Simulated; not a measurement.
# Gap series from Tc(0001) / 4.0 Å vacuum / Tc(0001)

The current across several gaps between the same faces, first Tc(0001) / 4.0 Å vacuum / Tc(0001).

Method: plane-wave DFT, PBE, PAW files; density and current solved under bias between two reservoirs (Landauer), atoms on ideal sites.

**1. The starting structure**

The cell holds 24 atoms: 24 Tc. Cell: a = 2.740 Å, b = 2.740 Å, c = 66.378 Å, α = 90.0°, β = 90.0°, γ = 120.0°. It derives from Tc. Regions: left lead, 12 atoms (12 Tc); right lead, 12 atoms (12 Tc). Vacuum lies along c.

**2. Gap of 4.0 Å**

The density is solved on a 8×8 mesh with one point along the slab's normal, since vacuum closes the cell; the transmission takes a finer 24×24 mesh, because tunnelling weighs small parts of the zone. The current is taken at 300 K, and the energy step of 0.036 eV resolves that Fermi function; the density is filled with the wider smearing of 0.1 eV, which the coarser mesh needs. The outer part of each lead acts as a reservoir.

The input, input.yaml:

```yaml
crystal:
  lattice:
    - [2.74, 0.0, 0.0]
    - [-1.37, 2.3729096064, 0.0]
    - [0.0, 0.0, 66.378]
  atoms:
    - { symbol: Tc, position: [0.3333333333, 0.6666666667, 0.1054566272] }
    - { symbol: Tc, position: [0.6666666667, 0.3333333333, 0.1385850734] }
    - { symbol: Tc, position: [0.3333333333, 0.6666666667, 0.1717135195] }
    - { symbol: Tc, position: [0.6666666667, 0.3333333333, 0.2048419657] }
    - { symbol: Tc, position: [0.3333333333, 0.6666666667, 0.2379704119] }
    - { symbol: Tc, position: [0.6666666667, 0.3333333333, 0.2710988581] }
    - { symbol: Tc, position: [0.3333333333, 0.6666666667, 0.3042273042] }
    - { symbol: Tc, position: [0.6666666667, 0.3333333333, 0.3373557504] }
    - { symbol: Tc, position: [0.3333333333, 0.6666666667, 0.3704841966] }
    - { symbol: Tc, position: [0.6666666667, 0.3333333333, 0.4036126427] }
    - { symbol: Tc, position: [0.3333333333, 0.6666666667, 0.4367410889] }
    - { symbol: Tc, position: [0.6666666667, 0.3333333333, 0.4698695351] }
    - { symbol: Tc, position: [0.6666666667, 0.3333333333, 0.5301304649] }
    - { symbol: Tc, position: [0.3333333333, 0.6666666667, 0.5632589111] }
    - { symbol: Tc, position: [0.6666666667, 0.3333333333, 0.5963873573] }
    - { symbol: Tc, position: [0.3333333333, 0.6666666667, 0.6295158034] }
    - { symbol: Tc, position: [0.6666666667, 0.3333333333, 0.6626442496] }
    - { symbol: Tc, position: [0.3333333333, 0.6666666667, 0.6957726958] }
    - { symbol: Tc, position: [0.6666666667, 0.3333333333, 0.7289011419] }
    - { symbol: Tc, position: [0.3333333333, 0.6666666667, 0.7620295881] }
    - { symbol: Tc, position: [0.6666666667, 0.3333333333, 0.7951580343] }
    - { symbol: Tc, position: [0.3333333333, 0.6666666667, 0.8282864805] }
    - { symbol: Tc, position: [0.6666666667, 0.3333333333, 0.8614149266] }
    - { symbol: Tc, position: [0.3333333333, 0.6666666667, 0.8945433728] }
kpoints:
  mp_grid: { grid: [8, 8, 1] }
hamiltonian:
  xc: pbe
scf:
  occupations: { method: fermi_dirac, width: 0.1 }
  max_iter: 80
output:
  current_voltage:
    leads: [[5, 7], [17, 19]]
    bias: [0.4, 0.8]
    kmesh: [24, 24]
    de: 0.036
    electrode_ends: [11, 12]
  write_potential: true
  write_density: true
  volumetric_format: npy
  elf: true
```

On the command line:

```
> dft run input.yaml --threads 4 --pin off --max-ram 15360MiB --backend cpu --events-out ev --progress --plain --runs-dir out
```

Numbers of over 12 decimals in the logs are rounded to 6 here.

Log:

```text
Engine: dft, aarch64-unknown-linux-gnu
Pseudopotentials: kind: paw
Pseudopotential: Tc, paw, valence charge 15, recommended cutoff 500 eV (normal), Tc.paw
Functional definition: PBE
  parameter kappa = 0.804
  parameter beta = 0.066725
  exchange = pbe_x(kappa = kappa, mu = beta*pi^2/3)
  correlation = pbe_c(beta = beta)
Crystal: 24 atoms, lattice volume = 431.575 Å³
Basis set: ecut = 500 eV, 10635 PW (Γ)
Bands: 216, of which v1, the nominal top of the filled ones, is band 180 counted from 1 (179 counted from 0)
Symmetry: 12 space group operations
Space group: P-6m2 (ITA 187), of the structure as read, at distance tolerance 7.6e-5 Å
k-points: 10 of 64 (time reversal used)
Non-local potential: Tc, projectors of the file, l = 0: 3, l = 1: 3, l = 2: 2, l = 3: 2
PAW form: soft (Blöchl's): semilocal exchange-correlation on the pseudo side does not see the compensation charge
PAW one-centre angular grid: Tc, 590 points (default); XC on 64 Gauss nodes
Initial density: superposition of atomic densities (neutral atoms: chi_scale 0, normalization atom)
Initial wavefunctions: pseudopotential atomic-orbital guess
Functional: x = pbe(κ = 0.804, μ = 0.219515), c = pbe(β = 0.066725)
SCF iter   1: F=—  HF=-129558.110863 eV  |F-HF|=—  |Δ(HF+E_count)|=         —  Δρ=5.95e-2  dr2=3.46e2  ethr=3.10e-3  ⟨swp⟩=6.6  Hψ=8021  notcnv=0  defer=3
preconditioner: auto → LDOS  [metal: Δε(μ)=0.036 eV  Ē_g=4.611 eV  σ=0.100 eV  W_gap=0.09  n_scr=54 (ndim 8)  ℏωp=23.2 eV  f_vac=0.161  D(μ)=20.07/eV (n_scr^D=210)  β→1.0]
SCF iter   2: F=—  HF=-129551.070586 eV  |F-HF|=—  |Δ(HF+E_count)|=    7.04e0  Δρ=3.09e-2  dr2=6.79e1  ethr=3.10e-3  ⟨swp⟩=3.6  Hψ=4925  notcnv=0  defer=28
SCF iter   3: F=—  HF=-129549.791973 eV  |F-HF|=—  |Δ(HF+E_count)|=    1.28e0  Δρ=7.83e-3  dr2=2.57e0  ethr=3.10e-3  ⟨swp⟩=3.1  Hψ=3339  notcnv=0  defer=28
SCF iter   4: F=—  HF=-129549.719604 eV  |F-HF|=—  |Δ(HF+E_count)|=   7.24e-2  Δρ=2.70e-3  dr2=3.35e-1  ethr=7.13e-4  ⟨swp⟩=2.6  Hψ=3452  notcnv=0  defer=19
SCF iter   5: F=—  HF=-129549.706194 eV  |F-HF|=—  |Δ(HF+E_count)|=   1.34e-2  Δρ=8.40e-4  dr2=5.28e-2  ethr=9.30e-5  ⟨swp⟩=2.0  Hψ=2828  notcnv=0  defer=19
SCF iter   6: F=—  HF=-129549.705239 eV  |F-HF|=—  |Δ(HF+E_count)|=   9.55e-4  Δρ=2.40e-4  dr2=1.35e-3  ethr=1.47e-5  ⟨swp⟩=1.9  Hψ=2600  notcnv=0  defer=19
SCF iter   7: F=—  HF=-129549.705011 eV  |F-HF|=—  |Δ(HF+E_count)|=   2.29e-4  Δρ=6.12e-5  dr2=7.41e-5  ethr=3.74e-7  ⟨swp⟩=2.0  Hψ=3143  notcnv=0  defer=19
SCF iter   8: F=—  HF=-129549.707368 eV  |F-HF|=—  |Δ(HF+E_count)|=   2.36e-3  Δρ=2.21e-5  dr2=8.11e-6  ethr=2.06e-8  ⟨swp⟩=2.2  Hψ=3566  notcnv=0  defer=19
SCF iter   9: F=—  HF=-129549.707368 eV  |F-HF|=—  |Δ(HF+E_count)|=   1.58e-7  Δρ=6.54e-6  dr2=4.38e-7  ethr=2.25e-9  ⟨swp⟩=2.1  Hψ=2923  notcnv=0  defer=19
SCF iter  10: F=-129549.707368 eV  HF=-129549.707368 eV  |F-HF|=2.06e-8  |Δ(HF+E_count)|=   2.52e-8  Δρ=1.64e-6  dr2=2.86e-8  ethr=2.78e-11  ⟨swp⟩=8.0  Hψ=6932  notcnv=0
SCF 1 converged in 10 iterations: F = -129549.707368 eV  dr2 = 2.86e-8
  greatest PAW one-centre occupation: 0.990 electrons in one spin orbital (limit 2), on the Tc atom at site 15 (counted from 0), in its partial waves of l = 0
bias +0 V, iteration  1: dr2 2.41e-1 eV, mean Fermi level 16.9231 eV
bias +0 V, iteration  2: dr2 2.27e-3 eV, mean Fermi level 16.9249 eV
bias +0 V, iteration  3: dr2 9.79e-5 eV, mean Fermi level 16.9251 eV
bias +0 V, iteration  4: dr2 4.22e-6 eV, mean Fermi level 16.9251 eV
bias +0 V, iteration  5: dr2 1.44e-7 eV, mean Fermi level 16.9252 eV
bias +0 V, iteration  6: dr2 1.64e-8 eV, mean Fermi level 16.9252 eV
bias +0.4 V, iteration  1: dr2 4.50e2 eV, mean Fermi level 16.9282 eV
bias +0.4 V, iteration  2: dr2 1.48e1 eV, mean Fermi level 16.9239 eV
bias +0.4 V, iteration  3: dr2 4.15e-1 eV, mean Fermi level 16.9268 eV
bias +0.4 V, iteration  4: dr2 1.25e-3 eV, mean Fermi level 16.9271 eV
bias +0.4 V, iteration  5: dr2 1.24e-4 eV, mean Fermi level 16.9271 eV
bias +0.4 V, iteration  6: dr2 3.37e-5 eV, mean Fermi level 16.9270 eV
bias +0.4 V, iteration  7: dr2 3.94e-6 eV, mean Fermi level 16.9270 eV
bias +0.4 V, iteration  8: dr2 2.38e-7 eV, mean Fermi level 16.9271 eV
bias +0.4 V, iteration  9: dr2 9.37e-9 eV, mean Fermi level 16.9271 eV
bias +0.8 V, iteration  1: dr2 1.22e-2 eV, mean Fermi level 16.9284 eV
bias +0.8 V, iteration  2: dr2 2.50e-3 eV, mean Fermi level 16.9292 eV
bias +0.8 V, iteration  3: dr2 2.24e-4 eV, mean Fermi level 16.9293 eV
bias +0.8 V, iteration  4: dr2 3.75e-5 eV, mean Fermi level 16.9293 eV
bias +0.8 V, iteration  5: dr2 1.00e-6 eV, mean Fermi level 16.9293 eV
bias +0.8 V, iteration  6: dr2 3.01e-8 eV, mean Fermi level 16.9293 eV
transmission: 274 of 2623 steps passed
transmission: 532 of 2623 steps passed
[...]
transmission: 2623 of 2623 steps passed
WARN: The output density's exchange-correlation potential varies sharply where the density is thin. Do not read a vacuum level from v_tot or v_xc, or from such a field of the output density. On a cell that repeats whose density bears no net charge and no dipole along the vacuum's axis use v_es (v_loc + v_h of the components); under efield.dipole_correction with no amplitude use v_es + v_field, which holds any externa [...]
SCF converged after 10 iterations
Free energy (F): -129549.707368 eV
Harris-Foulkes:  -129549.707368 eV  (|F-HF|=2.06e-8)
Internal energy: -129548.905473 eV  (E = F + TS)
E sigma→0 (E₀):  -129549.306420 eV
Entropy (-TS):   -0.801895 eV (-33.412 meV/atom)
Fermi energy:    16.917798 eV
--- Per-component energies (eV) ---
  E_band       = -3126.660637
  E_kinetic    = 14963.023161
  E_local      = -581141.330863  (includes V_loc(G=0)·N_el)
  E_nonlocal   = 6865.774246
  E_hartree    = 283073.429678
  E_xc         = -5743.847682
  E_vxc        = -7073.468554  (∫ρ·V_xc dr)
  E_paw        = -78678.325572  (= ΣΔE_a)
  E_vpaw       = -2887.509752  (= ΣTr[D̂ρ^β])
  E_aug_tail   = -0.000711  (compensation charges beyond the density's cutoff)
  E_ewald      = 231112.372270
  E_smearing   = -0.801895  (= −TS)
  E_closure    = 0.000000  (closes the sum)
  Σ components = -129549.707368   (vs F -129549.707368, Δ=0.00e0)
--- Band table (eV; the first three rows and the last of 10) ---
  k-point 0: bands = [... 176 lower, 15.9168, 15.9168, 15.9175, 15.9175, 16.0235, 16.0235, 16.0237, 16.0237, ... 32 higher]
  k-point 1: bands = [... 176 lower, 16.0379, 16.0629, 16.0642, 16.1034, 16.1078, 16.2002, 16.2014, 16.2467, ... 32 higher]
  k-point 2: bands = [... 176 lower, 16.3812, 16.3828, 16.4765, 16.4787, 16.7148, 16.7175, 16.9447, 16.9528, ... 32 higher]
  k-point 9: bands = [... 176 lower, 16.7745, 16.7811, 16.8733, 16.8814, 17.0466, 17.0580, 17.3672, 17.3846, ... 32 higher]
--- Current–voltage curve ---
  leads      : [5, 7] from 7.00 to 31.19 and [17, 19] from 35.19 to 59.38 Å, reservoirs outside 22.39 and 43.98
  electrodes : end at 31.19 and 35.19 Å
  density    : 354 bands, filled at a thermal energy of 1.000e-1 eV; current at 300 K
  bias (V)   current (A)   every other point   every other energy   edges, levels   drop (V)   electrons moved   misfit (meV)   iterations
        +0      0.0000e0            0.0000e0             0.0000e0        0.0000e0     +0.000            0.00e0           42.1   6
      +0.4     5.2290e-6           5.7068e-6            5.2130e-6       1.9436e-7     +0.344           2.83e-3           63.0   9
      +0.8     1.1074e-5           1.0732e-5            1.1102e-5       1.6601e-7     +0.682           7.16e-3           81.7   6
  At 0 V the conductance is 1.5457e-5 S, 2.3773e14 S/m².
```

The job ended after 16 min (4 threads of Arm Neoverse V2, shared host; peak memory 4.9 GiB).

The column dr2 measures how far the density is from self-consistency, as an energy; F and HF (Harris–Foulkes) agree once it is small.

Numbers from this step:

```yaml
free_energy: -129549.7074 eV
energy_at_zero_smearing: -129549.3064 eV
fermi_energy: 16.92 eV
conductance_at_0_v: 2.38e14 S/m²
conductance_at_0_v_per_cell: 0.1995 G₀
current_at_0p4_v: 5.23e-6 A
voltage_drop_at_0p4_v: 0.3437 V
current_at_0p8_v: 1.11e-5 A
voltage_drop_at_0p8_v: 0.6822 V
cell_area: 6.502 Å²
i_v_at_the_lowest_positive_bias_per_cell: 0.1687 G₀
```

Cell area 6.502 Å². Table of current through one cell, I by bias:

```csv
bias (V),"current through one cell, I (μA)"
0.000,0
0.400,5.23
0.800,11.1
```

Curves for up to five of the biases; the window between the two Fermi levels is ±V/2. Table of transmission per spin, zone mean by energy, zero at the mean Fermi level; read off at these points:

```csv
energy (eV),0 V,0.4 V,0.8 V
-0.684,-,-,0.146
-0.612,-,-,0.135
-0.540,-,-,0.149
-0.504,-,-,0.151
-0.432,-,0.183,0.158
-0.360,-,0.165,0.170
-0.288,0.205,0.186,0.193
-0.216,0.220,0.193,0.200
-0.180,0.187,0.145,0.198
-0.108,0.189,0.141,0.184
-0.072,0.215,0.155,0.160
-0.036,0.212,0.164,0.156
0.000,0.189,0.178,0.169
0.036,0.185,0.172,0.163
0.108,0.268,0.190,0.145
0.144,0.323,0.181,0.145
0.180,0.283,0.202,0.168
0.216,0.254,0.203,0.187
0.288,0.307,0.213,0.183
0.360,-,0.244,0.206
0.432,-,0.251,0.228
0.504,-,-,0.268
0.540,-,-,0.242
0.612,-,-,0.230
0.684,-,-,0.233
```

Open channels of the leads at 0 V, zone mean against energy, zero at the Fermi level:

```csv
energy (eV),channels left,channels right
-0.288,1.57,1.57
-0.252,1.50,1.50
-0.216,1.50,1.50
-0.180,1.49,1.49
-0.144,1.51,1.51
-0.108,1.52,1.52
-0.072,1.46,1.46
-0.036,1.45,1.45
0.000,1.42,1.42
0.036,1.44,1.44
0.072,1.44,1.44
0.108,1.44,1.44
0.144,1.53,1.53
0.180,1.49,1.49
0.216,1.39,1.39
0.252,1.43,1.43
0.288,1.45,1.45
```

Hartree potential energy less that at 0 V, planar mean against z:

```csv
z (Å),0.4 V (eV),0.8 V (eV)
0.0,0.00233,0.00217
2.5,0.0997,0.198
5.0,0.189,0.378
7.5,0.201,0.403
10.0,0.202,0.404
12.5,0.200,0.401
15.0,0.194,0.389
17.5,0.189,0.377
20.0,0.184,0.368
22.5,0.176,0.349
25.0,0.168,0.331
27.5,0.150,0.305
30.0,0.141,0.277
32.5,0.0442,0.108
35.0,-0.127,-0.250
37.5,-0.162,-0.334
40.0,-0.166,-0.331
42.5,-0.168,-0.333
45.0,-0.175,-0.350
47.5,-0.178,-0.356
50.0,-0.189,-0.378
52.5,-0.194,-0.387
55.0,-0.197,-0.394
57.5,-0.198,-0.396
60.0,-0.199,-0.397
62.5,-0.148,-0.298
65.0,-0.0514,-0.105
```

Valence density in the ca plane at fractional y = 0.333, with atoms of Tc within 0.2 Å of it. It is the smooth field of the valence electrons, not physical close to the nuclei.

Values in e/Å³, 5 rows by 16 columns, each cell a mean:
```
3.9 0.5 0.4 0.5 3.9 1.4 0.4 0.4 2.2 3.1 0.4 0.4 0.1 0.0 0.0 0.0
6.4 0.6 0.3 0.7 6.4 2.6 0.3 0.3 4.0 5.2 0.4 0.3 0.1 0.0 0.0 0.0
3.7 0.5 0.5 0.5 3.7 1.3 0.4 0.4 2.1 3.0 0.4 0.5 0.1 0.0 0.0 0.0
0.6 0.4 1.2 0.4 0.6 0.4 1.0 0.7 0.4 0.5 0.5 1.2 0.1 0.0 0.0 0.0
0.5 0.4 1.2 0.4 0.5 0.4 0.9 0.7 0.4 0.5 0.5 1.1 0.1 0.0 0.0 0.0
```
Columns run along c (16.0 Å, from fractional 0.73 to 0.97 of the cell), rows up along a (2.7 Å). Atoms in or near the plane, at fractional coordinates: Tc at (0.73, 0.67), Tc at (0.80, 0.67), Tc at (0.86, 0.67).

ELF in the ca plane at fractional y = 0.333, with atoms of Tc within 0.2 Å of it. It is the smooth field of the valence electrons, not physical close to the nuclei.

Ten even steps from '0' (0.00) to '9' (0.72), each cell a mean:
```
98534333343698634333343699634333333321000000
89844444444988844444444988944444555421000000
47944544545956944544545965953445666431000000
99844433444999844433444899944434455421000000
77434333343577434333343577534334333221000000
33343465334333343355334343343356422211000000
33443466334433443466434443443367522110000000
43343355333344343355333344343355422211000000
```
Columns run along c (16.0 Å, from fractional 0.73 to 0.97 of the cell), rows up along a (2.7 Å). Atoms in or near the plane, at fractional coordinates: Tc at (0.73, 0.67), Tc at (0.80, 0.67), Tc at (0.86, 0.67).

Electrostatic potential energy in the ca plane at fractional y = 0.333, with atoms of Tc within 0.2 Å of it. With pseudopotentials it is smooth inside the atoms' cores, unlike the true potential.

Ten even steps from '0' (-111 eV) to '9' (22 eV), each cell a mean:
```
45799999999755799999999755799999999999999999
01589999998400589999998400489999999999999999
00489999998200389999998300389999999999999999
11689999998411589999998511589999999999999999
67899988999866899988999866899988999999999999
89999878899999999878899999999887899999999999
99999877899999999877899999999877899999999999
88999888999988999888899988999888899999999999
```
Columns run along c (16.0 Å, from fractional 0.73 to 0.97 of the cell; values clipped at the 3rd and 97th percentile), rows up along a (2.7 Å). Atoms in or near the plane, at fractional coordinates: Tc at (0.73, 0.67), Tc at (0.80, 0.67), Tc at (0.86, 0.67).

I/V at 0.4 V is 0.1687 G0 per cell.

By hand: at 0.8 V the transmission averages 0.179 per spin between −V/2 and V/2, so I ≈ G0 T V = 7.748×10⁻⁵ S × 0.179 × 0.8 V = 1.1e-5 A, against 1.1e-5 A from the program's sum.

(Continued in part 2 of 2.)

[Logs are printed without paths, hosts, clocks, repeated set-up lines and the standing remarks that a program may print on its own settings, such as how far it seeks lower states.]

[Hosts, paths, dates, database ids (printed as entryN), source tags and the programs' standing remarks are cut or masked in the printed files.]
